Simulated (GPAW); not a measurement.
# CdS (honeycomb monolayer): changed settings of a GW run in GPAW, part 2 of 2

Aim: change inputs of a GW run on CdS (honeycomb monolayer) and see what moves.

GPAW 26.7.0; LDA and many-body steps on it, plane waves. Known limits of the many-body steps: not at the basis limit; no spin-orbit coupling.

So far. Step 4 (Wider window of levels): Against G0W0 in GPAW (6×6×1 mesh, 97 bands, screening to 40 eV, full frequency, Hilbert transform), the gap moves by +0.000 eV. Step 5 (Treatment of q = 0): Against G0W0 in GPAW (6×6×1 mesh, 97 bands, screening to 40 eV, full frequency, Hilbert transform), the gap moves by +0.815 eV.

## 7. No empty band in the sums

Level of this step: G0W0 on LDA, plane waves, PAW (GPAW).

run.py

```python
import json
import numpy as np
from gpaw.mpi import world
from gpaw.response.g0w0 import G0W0

gw = G0W0('full.gpw',
    filename='gw',
    kpts=[0],
    bands=(7, 11),
    ecut=40,
    nbands=9,
    truncation='2D',
    integrate_gamma='sphere',
    q0_correction=True,
    frequencies={'type': 'nonlinear', 'domega0': 0.15, 'omega2': 15.0},
    eta=0.1,
    nblocksmax=True)
gw.calculate()
res = {mode: {k: v for k, v in r.items() if k != 'sigma_eskwn'}
       for mode, r in gw.all_results.items()}

if world.rank == 0:
    with open('result.json', 'w') as f:
        json.dump(res, f, default=lambda x: x.tolist())
```

Run with:

```console
$ mpirun -n 8 gpaw python run.py
```

Numbers of over 12 decimals in the logs are rounded to 6 here.

The log of the run:

```text
Using integrator: PointIntegrator
NonLinearFrequencyDescriptor(from 0.000 to 12.244 eV, 62 points)
Nonperiodic BCs:  [False False  True]
Using integrator: PointIntegrator
NonLinearFrequencyDescriptor(from 0.000 to 12.244 eV, 62 points)
Nonperiodic BCs:  [False False  True]
Applying analytical 2D correction to W:
    Evaluating Gamma point contribution to W on a 17x17x1 grid
  ___  _ _ _
 |   || | | |
 | | || | | |
 |__ ||_____|
 |___|

BZ k-points: Symmetries present (total): 6

  [... matrices ...]
36 k-points: 6 x 6 x 1 Monkhorst-Pack grid + [1/12,1/12,0.000000]
7 k-points in the irreducible part of the Brillouin zone
       k-points in crystal coordinates                weights
   0:     0.00000000    0.00000000    0.00000000          1/36
   1:     0.16666667    0.00000000    0.00000000          6/36
   2:     0.33333333   -0.16666667    0.00000000          6/36
   3:     0.33333333    0.00000000    0.00000000          6/36
   4:     0.33333333    0.33333333    0.00000000          2/36
   5:     0.50000000    0.33333333    0.00000000         12/36
   6:     0.50000000    0.50000000    0.00000000          3/36

Distributing spins, k-points and bands (1 x 1 x 4) over 1 process
Number of blocks: 8

Quasi particle states:
k-points (IBZ indices): [0]
Band range: (7, 11)
  [... matrices ...]
Computational parameters:
Plane wave cut-off: 40 eV
Number of bands: 9
Coulomb cutoff: 2D
Broadening: 0.1 eV

fxc modes: GW
Kernel: RPA
Using full-frequency real axis integration
Summing all q:

Calculating screened Coulomb potential
2D Coulomb truncation
NonLinearFrequencyDescriptor(from 0.000 to 12.244 eV, 62 points)
Removing empty qpoint cache files...

Calculating chi0 body with:
    Ground state adapter containing:
    Number of spins: 1
    Number of kpoints: 36
    Number of irreducible kpoints: 7
    Number of completely occupied states: 9
    Number of partially occupied states: 9
    Occupied states memory: 3.391479 M / cpu

    Linear response parametrization:
    q_c: [1.3877787807814457e-17, 1.3877787807814457e-17, 0.0]
    Number of frequency points: 62
    Planewave cutoff: 40.0
    Number of bands: 9
    Number of planewaves: 95
    Broadening (eta): 0.1
    comm.size: 8
    kncomm.size: 1
    blockcomm.size: 8

    Memory estimate of potentially large arrays:
        chi0_wGG: 1.067257 M / cpu
Integrating chi0 body.

Symmetries of q_c:
    Direct symmetries (Uq -> q): 6
    Indirect symmetries (TUq -> q): 6
In total 12 allowed symmetries.

  [... matrices ...]
7 groups of equivalent kpoints. 80.555556% reduction.

Integral kind: spectral function
Integrating chi0 head and wings.

Symmetries of q_c:
    Direct symmetries (Uq -> q): 6
    Indirect symmetries (TUq -> q): 6
In total 12 allowed symmetries.

  [... matrices ...]
7 groups of equivalent kpoints. 80.555556% reduction.

Integral kind: spectral function wings

Calculating chi0 body with:
    Ground state adapter containing:
    Number of spins: 1
    Number of kpoints: 36
    Number of irreducible kpoints: 7
    Number of completely occupied states: 9
    Number of partially occupied states: 9
[... the further q-points ...]

Results:
f:      Occupation numbers
eps:     KS-eigenvalues [eV]
vxc:     KS vxc [eV]
exx:     Exact exchange [eV]
sigma:   Self-energies [eV]
dsigma:  Self-energy derivatives
Z:       Renormalization factors
qp:      QP-energies [eV]

k-point 0 (0): (0.000, 0.000, 0.000)                GW
band       f     eps     vxc     exx   sigma  dsigma       Z      qp
                                                                   GW
   7   1.000  -3.239 -18.973 -21.512   0.000   0.000   1.000  -5.778
   8   1.000  -3.239 -18.973 -21.512   0.000   0.000   1.000  -5.778
   9   0.000  -1.657 -12.814  -8.533   0.000   0.000   1.000   2.624
  10   0.000   2.020  -4.514  -2.208   0.000   0.000   1.000   4.326
```

Run time: 8 s. Hardware: 8 MPI ranks of Arm Neoverse V1, shared host; peak memory 2.2 GiB; 63 s of CPU time.

The run ended normally, though the input holds a fault or crude settings.

The fault put into this input: no empty band in the sums. It printed a gap of 8.40 eV, an artefact of the input.

## 8. Unknown kernel

This step: G0W0 with a vertex from the B3LYP kernel on LDA, plane waves, PAW.

Edit run.py of step 7 so:

```diff
@@ -10,3 +10,3 @@
     ecut=40,
-    nbands=9,
+    nbands=97,
     truncation='2D',
@@ -16,3 +16,4 @@
     eta=0.1,
-    nblocksmax=True)
+    nblocksmax=True,
+    xc='B3LYP')
 gw.calculate()
```

Run with:

```console
$ mpirun -n 8 gpaw python run.py
```

The log of the run:

```text
Using integrator: PointIntegrator
NonLinearFrequencyDescriptor(from 0.000 to 53.527 eV, 145 points)
Nonperiodic BCs:  [False False  True]
Using integrator: PointIntegrator
NonLinearFrequencyDescriptor(from 0.000 to 53.527 eV, 145 points)
Nonperiodic BCs:  [False False  True]

--- the script ended with ---
AttributeError: 'XCFlags' object has no attribute 'xc'
```

Wall time 13 s (8 MPI ranks); peak memory 1.4 GiB.

The run stopped with an error after 13 s.

The program's words: AttributeError: 'XCFlags' object has no attribute 'xc'

The fault put into this input: unknown kernel.

## 9. The runs together

Times are wall times on 8 MPI ranks of Arm Neoverse V1, shared host, good to a factor of about two.

```csv
run,mesh,bands,screening cutoff (eV),DFT gap (eV),gap on the mesh (eV),direct (eV),time
base,6×6×1,97,40,1.582,3.623,3.623,19 s
low response cutoff,6×6×1,97,30,1.582,3.587,3.587,18 s
wider window of levels,6×6×1,97,40,1.582,3.623,3.623,21 s
treatment of q = 0,6×6×1,97,40,1.582,4.437,4.437,19 s
fewer bands,6×6×1,13,40,1.582,4.240,4.240,9.3 s
```

## 10. Summary of results

| Quantity | Value |
| --- | --- |
| base | 3.623 eV |
| low response cutoff | 3.587 eV |
| wider window of levels | 3.623 eV |
| treatment of q = 0 | 4.437 eV |
| fewer bands | 4.240 eV |
| known limits | not at the basis limit; no spin-orbit coupling |

Low response cutoff: −0.035 eV against base (keys changed: ecut_chi). Wider window of levels: no change against base (keys changed: bands). Treatment of q = 0: +0.815 eV against base (keys changed: q0_correction). Fewer bands: +0.618 eV against base (keys changed: nbands). Bands and cutoff are finite, so the gap is not at the basis limit. The miss can reach some tenths of an eV and take either sign; the mesh is an error of its own. These stock PAW sets were not made for GW. In the G0W0 runs levels were corrected at 1 k point alone, so a gap called «on the mesh» is the least over those, and an edge elsewhere would be missed. The many-body steps are scalar-relativistic: spin-orbit coupling is not in them.

[Paths, hosts, dates, memory and timing lines, banners, echoed tables and standing remarks are left out of the program output.]

[Logs are printed without paths, hosts, clocks, repeated set-up lines and the standing remarks that a program may print on its own settings, such as how far it seeks lower states.]

[Runs of the session that timed out or met a known fault of the program may be left out.]

[Hosts, paths, dates, database ids (printed as entryN), source tags and the programs' standing remarks are cut or masked in the printed files.]
